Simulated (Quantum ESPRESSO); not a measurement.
# CdF2 (Fm-3m): zone-centre phonons, part 2 of 4

Aim: the zone-centre modes of CdF2 (Fm-3m).

Quantum ESPRESSO 7.5; DFT LDA, scalar-relativistic, plane waves, PseudoDojo norm-conserving pseudopotentials.

So far. Step 2 (A first look): A gap of 2.8 eV opens on this mesh, so the crystal is taken as an insulator; the start stands at -5.7 GPa. Step 4 (Ground state): The cell stands at 0.0070 GPa, close enough for phonons.

## Step 5: Zone-centre response

At q = 0 one unit cell holds all displacements; symmetry groups them into irreducible representations that are solved one by one. The response to a field gives ε∞ and the Born charges, which polar modes need.

ph.in

```
phonons
&inputph
   prefix = 'x'
   outdir = './tmp'
   fildyn = 'g.dyn'
   tr2_ph = 1.0d-18
   epsil = .true.
/
0.000000000000 0.000000000000 0.000000000000
```

Launch:

```sh
OMP_NUM_THREADS=1 mpirun -n 4 ph.x -nk 4 -in ph.in > ph.out
```

The log of the run:

```text
[banners, grids, parts of the stress and lines that vanish by symmetry left out]
[banner, memory and clock lines left out]
Program PHONON v.7.5

     ./tmp/x.save/

     IMPORTANT: XC functional enforced from input :
     Exchange-correlation= PW
                           (   1   4   0   0   0   0   0)
     Any further DFT definition will be discarded
     Please, verify this is what you really want

     G-vector sticks info

     Reading collected, re-writing distributed wavefunctions in ./tmp/

     Number and degeneracy of irreps per q-point
       N         xq(1)         xq(2)         xq(3)   N irreps
       1   0.000000000   0.000000000   0.000000000       3
        3   3   3

     Calculation of q =    0.0000000   0.0000000   0.0000000

     phonons

     bravais-lattice index     =            0
     lattice parameter (alat)  =       7.0793  a.u.
     unit-cell volume          =     250.8792 (a.u.)^3
     number of atoms/cell      =            3
     number of atomic types    =            2
     kinetic-energy cut-off    =     112.0000  Ry
     charge density cut-off    =     448.0000  Ry
     convergence threshold     =      1.0E-18
     beta                      =       0.7000
     number of iterations used =            4
     Exchange-correlation= PW
                           (   1   4   0   0   0   0   0)

     celldm(1)=    7.07935  celldm(2)=    0.00000  celldm(3)=    0.00000
     celldm(4)=    0.00000  celldm(5)=    0.00000  celldm(6)=    0.00000

     crystal axes: (cart. coord. in units of alat)
               a(1) = ( -0.7071  0.0000  0.7071 )
               a(2) = (  0.0000  0.7071  0.7071 )
               a(3) = ( -0.7071  0.7071  0.0000 )

     reciprocal axes: (cart. coord. in units 2 pi/alat)
               b(1) = ( -0.7071 -0.7071  0.7071 )
               b(2) = (  0.7071  0.7071  0.7071 )
               b(3) = ( -0.7071  0.7071 -0.7071 )

     Atoms inside the unit cell:

     Cartesian axes

     site n.  atom      mass           positions (alat units)
        1  Cd    112.4140   tau(    1) = (    0.00000    0.00000    0.00000  )
        2  F      18.9984   tau(    2) = (   -1.06066    1.06066    1.06066  )
        3  F      18.9984   tau(    3) = (   -0.35355    0.35355    0.35355  )

     Computing dynamical matrix for
                    q = (   0.0000000   0.0000000   0.0000000 )

     49 Sym.Ops. (with q -> -q+G )

     G cutoff =  568.7281  (  39957 G-vectors)     FFT grid: ( 48, 48, 48)
     number of k points=    29
                       cart. coord. in units 2pi/alat
        k(    1) = (   0.0000000   0.0000000   0.0000000), wk =   0.0039062
        k(    2) = (  -0.0883883   0.0883883  -0.0883883), wk =   0.0312500
        k(    3) = (  -0.1767767   0.1767767  -0.1767767), wk =   0.0312500
        [... further k-points left out ...]

     PseudoPot. # 1 for Cd read from file:
     ./pseudo/Cd.upf
     Pseudo is Norm-conserving + core correction, Zval = 20.0
     Using radial grid of 1336 points,  6 beta functions with:
                l(1) =   0
                l(2) =   0
                l(3) =   1
                l(4) =   1
                l(5) =   2
                l(6) =   2

     PseudoPot. # 2 for F  read from file:
     ./pseudo/F.upf
     Pseudo is Norm-conserving + core correction, Zval =  7.0
     Using radial grid of  824 points,  5 beta functions with:
                l(1) =   0
                l(2) =   0
                l(3) =   1
                l(4) =   1
                l(5) =   2

     Mode symmetry, O_h (m-3m)  point group:

     Electric field:
     Dielectric constant
     Born effective charges as d Force / d E

     Atomic displacements:
     There are    3 irreducible representations

     Representation     1      3 modes -  To be done

     Representation     2      3 modes -  To be done

     Representation     3      3 modes -  To be done

     Alpha used in Ewald sum =   2.8000

     Electric Fields Calculation

      iter #   1   av.it.:   8.6
      thresh= 1.000E-02 alpha_mix =  0.700 |ddv_scf|^2 =  1.617E-08

      iter #   2   av.it.:  17.0
      thresh= 1.272E-05 alpha_mix =  0.700 |ddv_scf|^2 =  6.743E-10

      iter #   3   av.it.:  17.0
      thresh= 2.597E-06 alpha_mix =  0.700 |ddv_scf|^2 =  2.024E-11

      iter #   4   av.it.:  17.1
      thresh= 4.498E-07 alpha_mix =  0.700 |ddv_scf|^2 =  3.000E-13

      iter #   5   av.it.:  16.5
      thresh= 5.477E-08 alpha_mix =  0.700 |ddv_scf|^2 =  7.195E-15

      iter #   6   av.it.:  16.7
      thresh= 8.482E-09 alpha_mix =  0.700 |ddv_scf|^2 =  4.583E-17

      iter #   7   av.it.:  16.9
      thresh= 6.769E-10 alpha_mix =  0.700 |ddv_scf|^2 =  4.687E-19

     End of electric fields calculation

          Dielectric constant in cartesian axis

          (       2.916618042       0.000000000       0.000000000 )
          (       0.000000000       2.916618042      -0.000000000 )
          (       0.000000000      -0.000000000       2.916618042 )

          Effective charges (d Force / dE) in cartesian axis without acoustic sum rule applied (asr)

           atom    1  Cd    Mean Z*:        2.45250
      Ex  (        2.45250       -0.00000        0.00000 )
      Ey  (       -0.00000        2.45250       -0.00000 )
      Ez  (        0.00000       -0.00000        2.45250 )
           atom    2  F     Mean Z*:       -1.22590
      Ex  (       -1.22590        0.00000        0.00000 )
      Ey  (       -0.00000       -1.22590        0.00000 )
      Ez  (        0.00000        0.00000       -1.22590 )
           atom    3  F     Mean Z*:       -1.22590
      Ex  (       -1.22590       -0.00000       -0.00000 )
      Ey  (       -0.00000       -1.22590        0.00000 )
      Ez  (       -0.00000        0.00000       -1.22590 )

          Effective charges Sum: Mean:        0.00070
              0.00070       -0.00000        0.00000
             -0.00000        0.00070        0.00000
              0.00000       -0.00000        0.00070

          Effective charges (d Force / dE) in cartesian axis with asr applied:
           atom    1  Cd    Mean Z*:        2.45227
      E*x (        2.45227       -0.00000        0.00000 )
      E*y (       -0.00000        2.45227       -0.00000 )
      E*z (        0.00000       -0.00000        2.45227 )
           atom    2  F     Mean Z*:       -1.22614
      E*x (       -1.22614        0.00000        0.00000 )
      E*y (        0.00000       -1.22614        0.00000 )
      E*z (        0.00000        0.00000       -1.22614 )
           atom    3  F     Mean Z*:       -1.22614
      E*x (       -1.22614       -0.00000       -0.00000 )
      E*y (        0.00000       -1.22614        0.00000 )
      E*z (       -0.00000        0.00000       -1.22614 )

     Representation #   1 modes #   1   2   3

     Self-consistent Calculation

      iter #   1   av.it.:   9.7
      thresh= 1.000E-02 alpha_mix =  0.700 |ddv_scf|^2 =  7.682E-07

      iter #   2   av.it.:  17.1
      thresh= 8.765E-05 alpha_mix =  0.700 |ddv_scf|^2 =  8.649E-09

      iter #   3   av.it.:  17.4
      thresh= 9.300E-06 alpha_mix =  0.700 |ddv_scf|^2 =  2.806E-11

      iter #   4   av.it.:  17.9
      thresh= 5.297E-07 alpha_mix =  0.700 |ddv_scf|^2 =  2.333E-13

      iter #   5   av.it.:  17.4
      thresh= 4.830E-08 alpha_mix =  0.700 |ddv_scf|^2 =  1.528E-15

      iter #   6   av.it.:  18.1
      thresh= 3.909E-09 alpha_mix =  0.700 |ddv_scf|^2 =  8.020E-18

      iter #   7   av.it.:  18.1
      thresh= 2.832E-10 alpha_mix =  0.700 |ddv_scf|^2 =  2.095E-19

     End of self-consistent calculation

     Convergence has been achieved

     Representation #   2 modes #   4   5   6

     Self-consistent Calculation

[...]
End of self-consistent calculation

     Convergence has been achieved

     Representation #   3 modes #   7   8   9

     Self-consistent Calculation

[...]
iter #   2   av.it.:  17.3
      thresh= 2.353E-04 alpha_mix =  0.700 |ddv_scf|^2 =  4.763E-07

      iter #   3   av.it.:  16.8
      thresh= 6.901E-05 alpha_mix =  0.700 |ddv_scf|^2 =  6.239E-10

      iter #   4   av.it.:  17.7
      thresh= 2.498E-06 alpha_mix =  0.700 |ddv_scf|^2 =  5.987E-12

      iter #   5   av.it.:  17.6
      thresh= 2.447E-07 alpha_mix =  0.700 |ddv_scf|^2 =  3.368E-14

      iter #   6   av.it.:  17.6
      thresh= 1.835E-08 alpha_mix =  0.700 |ddv_scf|^2 =  6.864E-16

      iter #   7   av.it.:  17.4
      thresh= 2.620E-09 alpha_mix =  0.700 |ddv_scf|^2 =  3.956E-18

      iter #   8   av.it.:  18.3
      thresh= 1.989E-10 alpha_mix =  0.700 |ddv_scf|^2 =  9.168E-20

     End of self-consistent calculation

     Convergence has been achieved

     Number of q in the star =    1
     List of q in the star:
          1   0.000000000   0.000000000   0.000000000

          Dielectric constant in cartesian axis

          (       2.916618042       0.000000000       0.000000000 )
          (       0.000000000       2.916618042      -0.000000000 )
          (       0.000000000      -0.000000000       2.916618042 )

          Effective charges (d Force / dE) in cartesian axis without acoustic sum rule applied (asr)

           atom    1  Cd    Mean Z*:        2.45250
      Ex  (        2.45250       -0.00000        0.00000 )
      Ey  (       -0.00000        2.45250       -0.00000 )
      Ez  (        0.00000       -0.00000        2.45250 )
           atom    2  F     Mean Z*:       -1.22590
      Ex  (       -1.22590        0.00000        0.00000 )
      Ey  (       -0.00000       -1.22590        0.00000 )
      Ez  (        0.00000        0.00000       -1.22590 )
           atom    3  F     Mean Z*:       -1.22590
      Ex  (       -1.22590       -0.00000       -0.00000 )
      Ey  (       -0.00000       -1.22590        0.00000 )
      Ez  (       -0.00000        0.00000       -1.22590 )

          Effective charges Sum: Mean:        0.00070
              0.00070       -0.00000        0.00000
             -0.00000        0.00070        0.00000
              0.00000       -0.00000        0.00070

          Effective charges (d Force / dE) in cartesian axis with asr applied:
           atom    1  Cd    Mean Z*:        2.45227
      E*x (        2.45227       -0.00000        0.00000 )
      E*y (       -0.00000        2.45227       -0.00000 )
      E*z (        0.00000       -0.00000        2.45227 )
           atom    2  F     Mean Z*:       -1.22614
      E*x (       -1.22614        0.00000        0.00000 )
      E*y (        0.00000       -1.22614        0.00000 )
      E*z (        0.00000        0.00000       -1.22614 )
           atom    3  F     Mean Z*:       -1.22614
      E*x (       -1.22614       -0.00000       -0.00000 )
      E*y (        0.00000       -1.22614        0.00000 )
      E*z (       -0.00000        0.00000       -1.22614 )

     Diagonalizing the dynamical matrix

     q = (    0.000000000   0.000000000   0.000000000 )

 **************************************************************************
     freq (    1) =      -0.060204 [THz] =      -2.008205 [cm-1]
     freq (    2) =      -0.060204 [THz] =      -2.008205 [cm-1]
     freq (    3) =      -0.060204 [THz] =      -2.008205 [cm-1]
     freq (    4) =       7.142664 [THz] =     238.253623 [cm-1]
     freq (    5) =       7.142664 [THz] =     238.253623 [cm-1]
     freq (    6) =       7.142664 [THz] =     238.253623 [cm-1]
     freq (    7) =       9.555633 [THz] =     318.741593 [cm-1]
     freq (    8) =       9.555633 [THz] =     318.741593 [cm-1]
     freq (    9) =       9.555633 [THz] =     318.741593 [cm-1]
 **************************************************************************

     Mode symmetry, O_h (m-3m)  point group:

     freq (   1-   3) =         -2.0  [cm-1]   --> T_1u G_15  G_4- I
     freq (   4-   6) =        238.3  [cm-1]   --> T_1u G_15  G_4- I
     freq (   7-   9) =        318.7  [cm-1]   --> T_2g G_25' G_5+ R
```

The job ended after 8 min (4 MPI ranks of Intel Xeon Platinum 8488C (Sapphire Rapids), shared host; 32 min of CPU time).

Read from the output:

```
miss of the charge sum rule                                       : 7.00e-4 e
largest acoustic frequency at the zone centre before the sum rule : -2.01 cm⁻¹
highest optical zone-centre mode (no LO-TO term)                  : 318.7 cm⁻¹
lowest optical zone-centre mode                                   : 238.2 cm⁻¹
mean high-frequency dielectric constant                           : 2.917
largest Born charge in size (third of the trace)                  : 2.453 e
```

Born charge (rows field, columns displacement), before the sum rule (e), principal values of the symmetric part by kind of site:

```
atom  atoms with these values    low  middle   high   mean
 Cd1                        1   2.45    2.45   2.45   2.45
  F2                        2  -1.23   -1.23  -1.23  -1.23
```

In full for Cd1:

```
2.45 0.00 0.00
0.00 2.45 0.00
0.00 0.00 2.45
```

High-frequency dielectric tensor:

```
2.92 0.00 0.00
0.00 2.92 0.00
0.00 0.00 2.92
```

The acoustic modes at Γ come out as far as 2.0 cm⁻¹ from zero, where they should vanish, a small numerical error; the Born charges miss their sum rule by 7.0e-4 e, which is good.

## Step 6: Modes with the sum rule

A rigid shift of the crystal must cost nothing, but grids and finite bases break this; the acoustic sum rule is imposed before the matrix is diagonalised again. With Born charges the intensities follow, and the static dielectric tensor.

dynmat.in

```
&input
   fildyn = 'g.dyn'
   asr = 'simple'
   fileig = 'dynmat.eig'
   lperm = .true.
/
```

Launch:

```sh
dynmat.x -in dynmat.in > dynmat.out
```

The log of the run:

```text
[banner, memory and clock lines left out]
Program DYNMAT v.7.5

     Reading Dynamical Matrix from file g.dyn
     ...Force constants read
     ...epsilon and Z* read
     A direction for q was not specified:TO-LO splitting will be absent

     Polarizability (A^3 units)
     multiply by 0.610176 for Clausius-Mossotti correction
         5.670140    0.000000    0.000000
         0.000000    5.670140   -0.000000
         0.000000   -0.000000    5.670140

     IR activities are in (D/A)^2/amu units

# mode   [cm-1]    [THz]      IR
    1     -0.00   -0.0000    0.0000
    2      0.00    0.0000    0.0000
    3      0.00    0.0000    0.0000
    4    238.27    7.1431    4.8856
    5    238.27    7.1431    4.8856
    6    238.27    7.1431    4.8856
    7    318.75    9.5560    0.0000
    8    318.75    9.5560    0.0000
    9    318.75    9.5560    0.0000

Electronic dielectric permittivity tensor (relative, adimensional)
         2.916618    0.000000    0.000000
         0.000000    2.916618   -0.000000
         0.000000   -0.000000    2.916618

 ... with zone-center polar mode contributions
         7.853734    0.000000   -0.000000
         0.000000    7.853734    0.000000
        -0.000000    0.000000    7.853734

[end of the log left out, with the tail of the file of modes that dynmat.x writes under the same name]
```

The job ended after 0.67 s (1 thread).

Read from the output:

- highest optical zone-centre mode (no LO-TO term): 318.8 cm⁻¹
- lowest optical zone-centre mode: 238.3 cm⁻¹
- mean static dielectric constant: 7.854

Unit eigenvectors of the mass-weighted matrix after the sum rule; no LO-TO term. The modes at Γ (shares of kinetic energy by element, %):

```
mode  frequency (cm⁻¹)  symmetry  Cd %  F %
   1               0.0  acoustic    75   25
   2               0.0  acoustic    75   25
   3               0.0  acoustic    75   25
   4             238.3       T1u    25   75
   5             238.3       T1u    25   75
   6             238.3       T1u    25   75
   7             318.8       T2g     0  100
   8             318.8       T2g     0  100
   9             318.8       T2g     0  100
```

Displacements in mode 6 (238.3 cm⁻¹), the largest set to 1:
```
Cd1 -0.34  0.05 -0.09
F2   1.00 -0.14  0.27
F3   1.00 -0.14  0.27
```

Displacements in mode 9 (318.8 cm⁻¹), the largest set to 1:
```
Cd1  0.00  0.00  0.00
F2   1.00 -0.57 -0.01
F3  -1.00  0.57  0.01
```

Degenerate modes summed, no LO-TO term. Lines of the infrared spectrum (strongest = 100):

```
position (cm⁻¹)  lines merged  label  IR intensity, relative
            238             3    T1u                     100
            319             3    T2g                     0.0
```

Static dielectric tensor (ions relaxed, fixed cell):

```
7.85 0.00 0.00
0.00 7.85 0.00
0.00 0.00 7.85
```

The rule moves no optical mode by more than 0.1 cm⁻¹.

## Step 7: Modes along a direction of q (1 0 0)

A longitudinal polar mode sets up a macroscopic field that stiffens it; the term hangs on the direction from which q goes to zero.

dynmat.in

```
&input
   fildyn = 'g.dyn'
   asr = 'simple'
   fileig = 'dynmat.eig'
   q(1) = 1.0
   q(2) = 0.0
   q(3) = 0.0
/
```

Launch:

```sh
dynmat.x -in dynmat.in > dynmat.out
```

The log of the run:

```text
[banner, memory and clock lines left out]
Program DYNMAT v.7.5

     Reading Dynamical Matrix from file g.dyn
     ...Force constants read
     ...epsilon and Z* read

     Polarizability (A^3 units)
     multiply by 0.610176 for Clausius-Mossotti correction
         5.670140    0.000000    0.000000
         0.000000    5.670140   -0.000000
         0.000000   -0.000000    5.670140

     IR activities are in (D/A)^2/amu units

# mode   [cm-1]    [THz]      IR
    1     -0.00   -0.0000    0.0000
    2      0.00    0.0000    0.0000
    3      0.00    0.0000    0.0000
    4    238.27    7.1431    4.8856
    5    238.27    7.1431    4.8856
    6    318.75    9.5560    0.0000
    7    318.75    9.5560    0.0000
    8    318.75    9.5560    0.0000
    9    390.99   11.7215    4.8856

[end of the log left out, with the tail of the file of modes that dynmat.x writes under the same name]
```

Elapsed: 0.66 s, on 1 thread.

Numbers from this step:

```
highest mode moved by the LO-TO term : 391.0 cm⁻¹
```

Zone-centre frequencies as printed; negative means imaginary. Modes:

```
mode  frequency (cm⁻¹)
   1                 0
   2                 0
   3                 0
   4             238.3
   5             238.3
   6             318.8
   7             318.8
   8             318.8
   9               391
```

The field moves one mode, from 238 to 391 cm⁻¹; the others stay.

## Step 8: Self-consistent run for the response, volume × 0.94

Bonds stiffen under compression, so frequencies follow the volume; the atoms are not relaxed anew.

scf.in

```
&control
   calculation = 'scf'
   prefix = 'x'
   outdir = './tmp'
   pseudo_dir = './pseudo'
   tprnfor = .true.
   tstress = .true.
/
&system
   ibrav = 0
   nat = 3
   ntyp = 2
   ecutwfc = 112.0
   occupations = 'fixed'
   nbnd = 19
/
&electrons
   conv_thr = 1.0d-12
   mixing_beta = 0.7
   electron_maxstep = 100
/
ATOMIC_SPECIES
 Cd    112.4140  Cd.upf
 F      18.9984  F.upf
CELL_PARAMETERS angstrom
    -2.594908038    0.000000000    2.594908038
     0.000000000    2.594908038    2.594908038
    -2.594908038    2.594908038    0.000000000
ATOMIC_POSITIONS crystal
 Cd     0.000000000   0.000000000   0.000000000
 F      0.750000000   0.750000000   0.750000000
 F      0.250000000   0.250000000   0.250000000
K_POINTS automatic
 8 8 8 0 0 0
```

Launch:

```sh
OMP_NUM_THREADS=1 mpirun -n 4 pw.x -nk 4 -in scf.in > scf.out
```

The log of the run:

```text
[banners, grids, parts of the stress and lines that vanish by symmetry left out]
[banner, memory and clock lines left out]
Program PWSCF v.7.5

[...]
kinetic-energy cutoff     =     112.0000  Ry
     charge density cutoff     =     448.0000  Ry
     scf convergence threshold =      1.0E-12
[...]
Exchange-correlation= SLA  PW   NOGX NOGC
                           (   1   4   0   0   0   0   0)
[...]
48 Sym. Ops., with inversion, found
[...]
number of k points=    29
[...]
End of self-consistent calculation
[...]
highest occupied, lowest unoccupied level (ev):     7.9723   11.2041
!    total energy              =    -449.01166828 Ry
[...]
convergence has been achieved in  13 iterations
[...]
atom    1 type  1   force =     0.00000000    0.00000000   -0.00000000
     atom    2 type  2   force =     0.00000000    0.00000000    0.00000000
     atom    3 type  2   force =     0.00000000   -0.00000000    0.00000000
     Total force =     0.000000     Total SCF correction =     0.000000
[...]
total   stress  (Ry/bohr**3)                   (kbar)     P=       91.25
[...]
XML data file, charge density, pseudopotentials, collected wavefunctions
```

Run time: 17 s. Hardware: 4 MPI ranks.

This step gave:

- volume per atom: 11.65 Å³
- pressure: 9.125 GPa
- gap on the k-mesh: 3.232 eV

[end of part 2 of 4]

[Host names and launcher messages were left out of these logs when they were recorded.]

[Logs are printed without paths, hosts, clocks, repeated set-up lines and the standing remarks that a program may print on its own settings, such as how far it seeks lower states.]

[Hosts, paths, dates, database ids (printed as entryN), source tags and the programs' standing remarks are cut or masked in the printed files.]
